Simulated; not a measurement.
**Simulated STM of 1T-GeS2, 3 layers, AA**

What would an STM show on 1T-GeS2, 3 layers, AA at several biases?

Calculated with an electronic-structure code; plane-wave DFT, PBE-D3(BJ), built-in PAW, in the first sound run; inputs show where later runs differ.

## Step 1: Starting point

The cell holds 9 atoms: 6 S and 3 Ge. Cell: a = 3.450 Å, b = 3.450 Å, c = 53.767 Å, α = 90.0°, β = 90.0°, γ = 120.0°. Vacuum lies along c.

Structure file:

```cif
data_structure
_symmetry_space_group_name_H-M 'P 1'
_symmetry_Int_Tables_number 1
_cell_length_a 3.4500
_cell_length_b 3.4500
_cell_length_c 53.7666
_cell_angle_alpha 90.000
_cell_angle_beta 90.000
_cell_angle_gamma 120.000
_cell_volume 554.22
loop_
_atom_site_label
_atom_site_type_symbol
_atom_site_fract_x
_atom_site_fract_y
_atom_site_fract_z
_atom_site_occupancy
S1 S 0.66667 0.33333 0.39430 1
Ge2 Ge 0.00000 0.00000 0.41093 1
S3 S 0.33333 0.66667 0.42757 1
S4 S 0.66667 0.33333 0.48336 1
Ge5 Ge 0.00000 0.00000 0.50000 1
S6 S 0.33333 0.66667 0.51664 1
S7 S 0.66667 0.33333 0.57243 1
Ge8 Ge 0.00000 0.00000 0.58907 1
S9 S 0.33333 0.66667 0.60570 1
```

## Step 2: Relaxing the slab

The starting cell is a guess, so the in-plane lattice and the atoms are relaxed first, with the slab cut off from its images along the normal.

input.yaml

```yaml
crystal:
  lattice:
    - [3.45, 0.0, 0.0]
    - [-1.725, 2.9877876431, 0.0]
    - [0.0, 0.0, 53.7665631453]
  atoms:
    - { symbol: S, position: [0.6666666667, 0.3333333333, 0.3942971014] }
    - { symbol: Ge, position: [0.0, 0.0, 0.410932481] }
    - { symbol: S, position: [0.3333333333, 0.6666666667, 0.4275678607] }
    - { symbol: S, position: [0.6666666667, 0.3333333333, 0.4833646204] }
    - { symbol: Ge, position: [0.0, 0.0, 0.5] }
    - { symbol: S, position: [0.3333333333, 0.6666666667, 0.5166353796] }
    - { symbol: S, position: [0.6666666667, 0.3333333333, 0.5724321393] }
    - { symbol: Ge, position: [0.0, 0.0, 0.589067519] }
    - { symbol: S, position: [0.3333333333, 0.6666666667, 0.6057028986] }
  periodic: [true, true, false]
kpoints:
  mp_grid: { grid: [9, 9, 1] }
hamiltonian:
  xc: pbe
  dispersion: d3bj
scf:
  occupations: { method: fermi_dirac, width: 0.05 }
  convergence: { dr2_threshold: 1.0e-09 }
relax:
  f_tol: 0.015
  max_steps: 90
  cell: {}
output:
  write_potential: true
  write_density: true
  volumetric_format: npy
```

On the command line:

```console
$ dft run input.yaml --threads 2 --pin off --max-ram 3072MiB --backend cpu --events-out ev --progress --plain --runs-dir out
```

Numbers of over 12 decimals in the logs are rounded to 6 here.

Log:

```text
Warning: relax.cell: scf.convergence.dr2_threshold = 1e-9 eV is looser than the 1.97139280964e-10 eV advised for a relaxation that steers and ends on the stress (1e-10 eV for each atom of the cell: 9, times the square of relax.cell.stress_2d_tol = 0.05 N/m over 21.4 Å (the atoms' height at the walk's start and 5 Å past either face), 2.340e-2 GPa, over a crystal's default 0.05). What an SCF threshold leaves in a stress goes as its square root, and in the free energy as the threshold itself, and one threshold admits the most on a small cell: [figures from the program's tests cut] Set scf.convergence.dr2_threshold to 1.97139280964e-10 eV or tighter. [rest of the remark cut]
Engine: dft, aarch64-unknown-linux-gnu
Pseudopotentials: kind: paw
Pseudopotential: S, paw, valence charge 6, recommended cutoff 420 eV (normal), S.paw
Pseudopotential: Ge, paw, valence charge 14, recommended cutoff 420 eV (normal), Ge.paw
Functional definition: PBE
  parameter kappa = 0.804
  parameter beta = 0.066725
  exchange = pbe_x(kappa = kappa, mu = beta*pi^2/3)
  correlation = pbe_c(beta = beta)
Crystal: 9 atoms, lattice volume = 554.219 Å³
Basis set: ecut = 420 eV, 10751 PW (Γ), exchange–correlation on 48×48×720 points (8 copies of the dense FFT grid, shifted against one another)
Bands: 48, of which v1, the nominal top of the filled ones, is band 39 counted from 1 (38 counted from 0)
Symmetry: 12 space group operations
Space group: P-3m1 (ITA 164), of the structure as read, at distance tolerance 8.2e-5 Å
k-points: 12 of 81
Non-local potential: S, projectors of the file, l = 0: 2, l = 1: 2, l = 2: 2
Non-local potential: Ge, projectors of the file, l = 0: 2, l = 1: 2, l = 2: 3, l = 3: 1
PAW form: soft (Blöchl's): semilocal exchange-correlation on the pseudo side does not see the compensation charge
PAW one-centre angular grid: S, 110 points (default); XC on 64 Gauss nodes
PAW one-centre angular grid: Ge, 590 points (default); XC on 64 Gauss nodes
Initial density: superposition of atomic densities (neutral atoms: chi_scale 0, normalization atom), corrected by the library's trained network
Initial wavefunctions: pseudopotential atomic-orbital guess
Functional: x = pbe(κ = 0.804, μ = 0.219515), c = pbe(β = 0.066725)
SCF iter   1: F=—  HF=-18292.027008 eV  |F-HF|=—  |Δ(HF+E_count)|=         —  Δρ=2.99e-3  dr2=7.03e-2  ethr=1.77e-3  ⟨swp⟩=14.9  Hψ=4075  notcnv=0  defer=8
preconditioner: auto → Resta (q_TF=auto, 1.968 Å⁻¹)  ε∞=1.6  [insulator: Δε(μ)=0.702 eV  Ē_g=18.049 eV  σ=0.050 eV  W_gap=1.00  n_scr=32 (ndim 8)  ℏωp=13.9 eV  f_vac=0.720  D(μ)=0.00/eV (n_scr^D=0)  ε∞_Penn≈1.6  vacuum switching on, ρ_ref=2.4e-2 e/Å³]
SCF iter   2: F=—  HF=-18292.012583 eV  |F-HF|=—  |Δ(HF+E_count)|=   1.44e-2  Δρ=1.47e-3  dr2=4.52e-2  ethr=9.01e-5  ⟨swp⟩=4.7  Hψ=1608  notcnv=0  defer=31
SCF iter   3: F=—  HF=-18292.007955 eV  |F-HF|=—  |Δ(HF+E_count)|=   4.63e-3  Δρ=8.78e-4  dr2=1.11e-2  ethr=5.80e-5  ⟨swp⟩=3.6  Hψ=990  notcnv=0  defer=30
SCF iter   4: F=—  HF=-18292.007884 eV  |F-HF|=—  |Δ(HF+E_count)|=   7.08e-5  Δρ=4.42e-4  dr2=1.74e-3  ethr=1.42e-5  ⟨swp⟩=2.9  Hψ=853  notcnv=0  defer=30
SCF iter   5: F=—  HF=-18292.008409 eV  |F-HF|=—  |Δ(HF+E_count)|=   5.25e-4  Δρ=1.08e-4  dr2=7.53e-5  ethr=2.23e-6  ⟨swp⟩=3.1  Hψ=967  notcnv=0  defer=30
SCF iter   6: F=—  HF=-18292.008426 eV  |F-HF|=—  |Δ(HF+E_count)|=   1.70e-5  Δρ=2.04e-5  dr2=3.04e-6  ethr=9.66e-8  ⟨swp⟩=3.0  Hψ=1224  notcnv=0  defer=30
SCF iter   7: F=—  HF=-18292.008328 eV  |F-HF|=—  |Δ(HF+E_count)|=   9.83e-5  Δρ=8.65e-6  dr2=3.92e-7  ethr=3.90e-9  ⟨swp⟩=3.0  Hψ=1312  notcnv=0  defer=30
SCF iter   8: F=—  HF=-18292.008329 eV  |F-HF|=—  |Δ(HF+E_count)|=   4.01e-7  Δρ=3.18e-6  dr2=7.52e-8  ethr=5.03e-10  ⟨swp⟩=3.1  Hψ=1226  notcnv=0  defer=30
SCF iter   9: F=—  HF=-18292.008329 eV  |F-HF|=—  |Δ(HF+E_count)|=   5.53e-9  Δρ=7.17e-7  dr2=2.67e-9  ethr=9.64e-11  ⟨swp⟩=2.8  Hψ=1161  notcnv=0  defer=30
SCF iter  10: F=-18292.008329 eV  HF=-18292.008329 eV  |F-HF|=1.47e-9  |Δ(HF+E_count)|=   7.77e-9  Δρ=2.26e-7  dr2=2.69e-10  ethr=1.28e-12  ⟨swp⟩=12.8  Hψ=4939  notcnv=0
SCF 1 converged in 10 iterations: F = -18292.008329 eV  dr2 = 2.69e-10
  greatest PAW one-centre occupation: 0.999 electrons in one spin orbital (limit 2), on the Ge atom at site 4 (counted from 0), in its partial waves of l = 2
relax step   1: F+E_penalty+E_count = -18292.00832855 eV  Δ(F+E_penalty+E_count) = +0.000e0 eV  max|allowed force component| = 6.227e0 eV/Å  Δτ_max = 0.0000 Å  P = +70.057 N/m  Ω = 554.219 Å³  fix = [c, alpha, beta]  reactions: c +0.000 N/m  (10 SCF iters, accepted)
Crystal: 9 atoms, lattice volume = 573.755 Å³
Basis set: ecut = 420 eV, 11153 PW (Γ), exchange–correlation on 48×48×720 points (8 copies of the dense FFT grid, shifted against one another)
Initial density: handed on by an earlier stage of this run
Initial wavefunctions: those handed on with the density
iter 1 solved again at ethr=7.61e-4 eV; its pass at ethr=3.10e-3 eV (dr2=5.94e-1 eV) is discarded
SCF iter   1: F=—  HF=-18298.549804 eV  |F-HF|=—  |Δ(HF+E_count)|=         —  Δρ=8.12e-3  dr2=5.98e-1  ethr=7.61e-4  ⟨swp⟩=3.5  Hψ=3840  notcnv=0
preconditioner: auto → LDOS  [metal: Δε(μ)=0.058 eV  Ē_g=17.466 eV  σ=0.050 eV  W_gap=0.28  n_scr=32 (ndim 8)  ℏωp=13.7 eV  f_vac=0.715  D(μ)=1.56/eV (n_scr^D=12)  β→1.0]
SCF iter   2: F=—  HF=-18298.637093 eV  |F-HF|=—  |Δ(HF+E_count)|=   8.73e-2  Δρ=6.75e-3  dr2=7.74e-1  ethr=7.61e-4  ⟨swp⟩=5.8  Hψ=1549  notcnv=0  defer=5
SCF iter   3: F=—  HF=-18298.409971 eV  |F-HF|=—  |Δ(HF+E_count)|=   2.27e-1  Δρ=9.43e-4  dr2=6.93e-3  ethr=7.61e-4  ⟨swp⟩=4.3  Hψ=1245  notcnv=0  defer=26
SCF iter   4: F=—  HF=-18298.411545 eV  |F-HF|=—  |Δ(HF+E_count)|=   1.57e-3  Δρ=3.95e-4  dr2=2.35e-3  ethr=8.88e-6  ⟨swp⟩=3.2  Hψ=1338  notcnv=0  defer=29
SCF iter   5: F=—  HF=-18298.410994 eV  |F-HF|=—  |Δ(HF+E_count)|=   5.51e-4  Δρ=9.64e-5  dr2=1.31e-4  ethr=3.02e-6  ⟨swp⟩=3.4  Hψ=1162  notcnv=0  defer=29
SCF iter   6: F=—  HF=-18298.411022 eV  |F-HF|=—  |Δ(HF+E_count)|=   2.81e-5  Δρ=3.34e-5  dr2=2.12e-5  ethr=1.68e-7  ⟨swp⟩=3.3  Hψ=1211  notcnv=0  defer=29
SCF iter   7: F=—  HF=-18298.410855 eV  |F-HF|=—  |Δ(HF+E_count)|=   1.67e-4  Δρ=1.37e-5  dr2=4.53e-6  ethr=2.72e-8  ⟨swp⟩=3.3  Hψ=1138  notcnv=0  defer=29
SCF iter   8: F=—  HF=-18298.410758 eV  |F-HF|=—  |Δ(HF+E_count)|=   9.74e-5  Δρ=4.94e-6  dr2=3.45e-7  ethr=5.81e-9  ⟨swp⟩=2.8  Hψ=881  notcnv=0  defer=29
SCF iter   9: F=—  HF=-18298.410758 eV  |F-HF|=—  |Δ(HF+E_count)|=   1.12e-7  Δρ=2.10e-6  dr2=2.23e-8  ethr=4.42e-10  ⟨swp⟩=2.9  Hψ=1185  notcnv=0  defer=29
[...]
relax step   7: F+E_penalty+E_count = -18301.59382119 eV  Δ(F+E_penalty+E_count) = -7.662e-2 eV  max|allowed force component| = 8.199e-2 eV/Å  Δτ_max = 0.1954 Å  P = -0.585 N/m  Ω = 547.749 Å³  energy of the carried Pulay correction = +3.927e-4 eV  fix = [c, alpha, beta]  reactions: c -0.000 N/m  (11 SCF iters, accepted)
relax step   8: F+E_penalty+E_count = -18301.62619642 eV  Δ(F+E_penalty+E_count) = -3.238e-2 eV  max|allowed force component| = 3.069e-2 eV/Å  Δτ_max = 0.1936 Å  P = +0.623 N/m  Ω = 541.841 Å³  energy of the carried Pulay correction = +7.554e-4 eV  fix = [c, alpha, beta]  reactions: c +0.000 N/m  (10 SCF iters, accepted)
relax step   9: F+E_penalty+E_count = -18301.62996809 eV  Δ(F+E_penalty+E_count) = -3.772e-3 eV  max|allowed force component| = 1.504e-2 eV/Å  Δτ_max = 0.0654 Å  P = +0.591 N/m  Ω = 541.557 Å³  energy of the carried Pulay correction = +7.729e-4 eV  fix = [c, alpha, beta]  reactions: c +0.000 N/m  (9 SCF iters, accepted)
relax step  10: F+E_penalty+E_count = -18301.63096277 eV  Δ(F+E_penalty+E_count) = -9.947e-4 eV  max|allowed force component| = 1.609e-2 eV/Å  Δτ_max = 0.0325 Å  P = +0.029 N/m  Ω = 543.139 Å³  energy of the carried Pulay correction = +6.754e-4 eV  fix = [c, alpha, beta]  reactions: c +0.000 N/m  (9 SCF iters, accepted)
relax step  11: F+E_penalty+E_count = -18301.63083821 eV  Δ(F+E_penalty+E_count) = +1.246e-4 eV  max|allowed force component| = 3.075e-2 eV/Å  Δτ_max = 0.0221 Å  P = -0.037 N/m  Ω = 542.703 Å³  energy of the carried Pulay correction = +7.023e-4 eV  fix = [c, alpha, beta]  (8 SCF iters, rejected (line search))
relax step  12: F+E_penalty+E_count = -18301.63103954 eV  Δ(F+E_penalty+E_count) = -7.677e-5 eV  max|allowed force component| = 5.906e-4 eV/Å  Δτ_max = 0.0058 Å  P = -0.001 N/m  Ω = 543.025 Å³  energy of the carried Pulay correction = +6.824e-4 eV  fix = [c, alpha, beta]  reactions: c -0.000 N/m  (8 SCF iters, accepted)
Initial wavefunctions: pseudopotential atomic-orbital guess (no wavefunctions were taken with the density)
iter 1 solved again at ethr=4.18e-7 eV; its pass at ethr=3.10e-3 eV (dr2=3.26e-4 eV) is discarded
SCF iter   1: F=—  HF=-18301.630898 eV  |F-HF|=—  |Δ(HF+E_count)|=         —  Δρ=5.78e-6  dr2=5.60e-8  ethr=4.18e-7  ⟨swp⟩=5.2  Hψ=5917  notcnv=0
eigensolver tolerance schedule: the retry pair's looser diagonalisation over-reported the residual by 5817.64 of it (diagonalisation noise at 3.63 of the residual, at the tolerance the schedule requests for it); recorded, not acted on — ethr = c·dr2/N_el stays at c = 1.0e-1
preconditioner: auto → Resta (q_TF=auto, 1.974 Å⁻¹)  ε∞=2.3  [insulator: Δε(μ)=0.726 eV  Ē_g=9.827 eV  σ=0.050 eV  W_gap=1.00  n_scr=32 (ndim 8)  ℏωp=11.0 eV  f_vac=0.668  D(μ)=0.01/eV (n_scr^D=0)  ε∞_Penn≈2.3  vacuum switching on, ρ_ref=7.0e-3 e/Å³]
SCF iter   2: F=—  HF=-18301.630624 eV  |F-HF|=—  |Δ(HF+E_count)|=   2.73e-4  Δρ=4.07e-6  dr2=3.26e-8  ethr=7.18e-11  ⟨swp⟩=5.6  Hψ=2269  notcnv=0
SCF iter   3: F=—  HF=-18301.630624 eV  |F-HF|=—  |Δ(HF+E_count)|=   2.98e-8  Δρ=1.02e-6  dr2=3.77e-9  ethr=4.18e-11  ⟨swp⟩=2.1  Hψ=830  notcnv=0
SCF iter   4: F=—  HF=-18301.630624 eV  |F-HF|=—  |Δ(HF+E_count)|=   1.40e-9  Δρ=2.91e-7  dr2=3.00e-9  ethr=1.28e-12  ⟨swp⟩=18.4  Hψ=5233  notcnv=0
SCF iter   5: F=—  HF=-18301.630624 eV  |F-HF|=—  |Δ(HF+E_count)|=  2.18e-11  Δρ=1.81e-7  dr2=1.03e-9  ethr=1.28e-12  ⟨swp⟩=7.5  Hψ=3579  notcnv=0
SCF iter   6: F=-18301.630624 eV  HF=-18301.630624 eV  |F-HF|=3.49e-10  |Δ(HF+E_count)|=  2.47e-10  Δρ=6.04e-8  dr2=3.79e-11  ethr=1.28e-12  ⟨swp⟩=8.2  Hψ=3079  notcnv=0
SCF 13 converged in 6 iterations: F = -18301.630624 eV  dr2 = 3.79e-11
relax step  13: F+E_penalty+E_count = -18301.63062421 eV  Δ(F+E_penalty+E_count) = +4.153e-4 eV  max|allowed force component| = 5.860e-4 eV/Å  Δτ_max = 0.0000 Å  P = -0.020 N/m  Ω = 543.025 Å³  fix = [c, alpha, beta]  reactions: c -0.000 N/m  stress off target by 1.99e-2 N/m on what of the cell is left free  SCF on the basis re-selected at this cell (its energy is not comparable with the rows above)  (6 SCF iters)
basis re-selected at this cell: Δ(F+E_penalty+E_count) = +4.153e-4 eV, ΔP = -0.019 N/m vs the last step (what re-selecting the basis moved, of the pressure what is left beyond the Pulay correction that the steps carried, after the strain that the cell walked since its last selection, with what the two solves' SCF thresholds leave and, on support functions, any second-order correction that the steps lacked; it is no m [...]
SCF converged after 6 iterations
Free energy (F): -18301.630624 eV
Harris-Foulkes:  -18301.630624 eV  (|F-HF|=3.49e-10)
Internal energy: -18301.630480 eV  (E = F + TS)
E sigma→0 (E₀):  -18301.630552 eV
Entropy (-TS):   -0.000144 eV (-0.016 meV/atom)
Fermi energy:    -5.999099 eV
--- Per-component energies (eV) ---
  E_band       = -1492.675887
  E_kinetic    = 975.223078
  E_local      = -439134.056361  (includes V_loc(G=0)·N_el)
  E_nonlocal   = 1435.749955
  E_hartree    = 218464.772473
  E_xc         = -807.351135
  E_vxc        = -716.387887  (∫ρ·V_xc dr)
  E_paw        = -9670.159728  (= ΣΔE_a)
  E_vpaw       = -982.753102  (= ΣTr[D̂ρ^β])
  E_aug_tail   = 0.000985  (compensation charges beyond the density's cutoff)
  E_ewald      = 210436.818473
  E_disp       = -2.628221  (pairwise vdW)
  E_smearing   = -0.000144  (= −TS)
  E_closure    = 0.000000  (closes the sum)
  Σ components = -18301.630624   (vs F -18301.630624, Δ=0.00e0)
--- Forces (eV/Å), atoms counted from 1 ---
  atom   1  S     -0.00000000     0.00000000    -0.00050362
  atom   2  Ge    -0.00000000    -0.00000000    -0.00058598
  atom   3  S      0.00000000    -0.00000000    -0.00020548
  atom   4  S      0.00000000     0.00000000    -0.00010511
  atom   5  Ge     0.00000000    -0.00000000     0.00000000
  atom   6  S      0.00000000    -0.00000000     0.00010511
  atom   7  S      0.00000000     0.00000000     0.00020548
  atom   8  Ge     0.00000000     0.00000000     0.00058598
  atom   9  S      0.00000000    -0.00000000     0.00050362
  max |Σ_I F_I| component: 1.85e-17 eV/Å
--- 2D stress c σ (N/m, compression-positive) ---
       -0.019923      -0.000000      -0.000000
        0.000000      -0.019923      -0.000000
       -0.000000      -0.000000      -0.000000
  P = ½ c Tr σ = -0.0199 N/m
--- Band table (eV; the first three rows and the last of 12) ---
  k-point 0: bands = [... 35 lower, -6.6005, -6.6005, -6.5744, -6.5744, -4.2754, -3.8942, -3.5332, -2.3479, ... 5 higher]
  k-point 1: bands = [... 35 lower, -6.7134, -6.4870, -6.4189, -6.3787, -3.6441, -3.5504, -3.4508, -1.8797, ... 5 higher]
  k-point 2: bands = [... 35 lower, -6.7375, -6.5890, -6.4914, -6.4213, -4.2968, -4.0968, -3.9235, -1.4788, ... 5 higher]
  k-point 11: bands = [... 35 lower, -7.4403, -7.4403, -7.0644, -7.0644, -4.7235, -4.3327, -3.9380, -0.8600, ... 5 higher]
  the weakly bound empty levels are not read free of the cell's end (no_gap_told)
--- Relaxed structure (12 steps of the walk, 11 accepted, 1 SCFs on fresh bases) ---
  F+E_penalty+E_count = -18301.63062421 eV   max|allowed force component| = 5.860e-4 eV/Å   (the final SCF, on the basis selected at the relaxed cell)
  cell:  # Å, volume = 543.0248 Å³
    - [3.414982, 0.0, 0]
    - [-1.707491, 2.957461, 0]
    - [0, 0, 53.7665631453]
  atoms:
    - { symbol: S, position: [0.666667, 0.333333, 0.366971] }
    - { symbol: Ge, position: [0, 0, 0.392963] }
    - { symbol: S, position: [0.333333, 0.666667, 0.418916] }
    - { symbol: S, position: [0.666667, 0.333333, 0.474058] }
    - { symbol: Ge, position: [0, 0, 0.5] }
    - { symbol: S, position: [0.333333, 0.666667, 0.525942] }
    - { symbol: S, position: [0.666667, 0.333333, 0.581084] }
    - { symbol: Ge, position: [0, 0, 0.607037] }
    - { symbol: S, position: [0.333333, 0.666667, 0.633029] }
```

It took 2.2 min on 2 threads of Arm Neoverse V2, shared host; peak memory 0.87 GiB.

Step by step:

| step | energy less that of the first step (eV) | largest force component (eV/Å) | volume (Å³) |
| --- | --- | --- | --- |
| 1 | 0.0000 | 6.2274 | 554.22 |
| 2 | -6.4024 | 3.4498 | 573.75 |
| 3 | -8.8419 | 1.3226 | 566.48 |
| 4 | -9.2100 | 0.2007 | 558.94 |
| 5 | -9.3857 | 0.1740 | 559.19 |
| 6 | -9.5089 | 0.1277 | 555.14 |
| 7 | -9.5855 | 0.0820 | 547.75 |
| 8 | -9.6179 | 0.0307 | 541.84 |
| 9 | -9.6216 | 0.0150 | 541.56 |
| 10 | -9.6226 | 0.0161 | 543.14 |
| 11 | -9.6225 | 0.0307 | 542.70 |
| 12 | -9.6227 | 0.0006 | 543.02 |
| 13* | -9.6223 | 0.0006 | 543.02 |

Relaxation steps marked * repeat the geometry before them on a plane-wave basis chosen anew for their cell, so energy and pressure can jump there. Relaxation step 11 was tried and not accepted.

Forces are held to the 12 operations that the run works with; a distortion that breaks them can't arise in this run.

| cell as run | before | after | change |
| --- | --- | --- | --- |
| a (Å) | 3.450 | 3.415 | -1.0 % |
| b (Å) | 3.450 | 3.415 | -1.0 % |

The atoms that moved most (Å, along periodic axes as changes of fractional coordinates times the final cell, across vacuum about the mean position):

| atom | dx | dy | dz | length |
| --- | --- | --- | --- | --- |
| S9 | 0.000 | 0.000 | 1.469 | 1.469 |
| S1 | 0.000 | 0.000 | -1.469 | 1.469 |
| Ge8 | 0.000 | 0.000 | 0.966 | 0.966 |
| Ge2 | 0.000 | 0.000 | -0.966 | 0.966 |
| S6 | 0.000 | 0.000 | 0.500 | 0.500 |
| S4 | 0.000 | 0.000 | -0.500 | 0.500 |
| S7 | 0.000 | 0.000 | 0.465 | 0.465 |
| S3 | 0.000 | 0.000 | -0.465 | 0.465 |

This step gave:

* energy at zero smearing: -18301.6306 eV

The lattice constant a goes from 3.450 to 3.415 Å.

(Part 1 of 3 ends here.)

[Logs are printed without paths, hosts, clocks, repeated set-up lines and the standing remarks that a program may print on its own settings, such as how far it seeks lower states.]

[Hosts, paths, dates, database ids (printed as entryN), source tags and the programs' standing remarks are cut or masked in the printed files.]
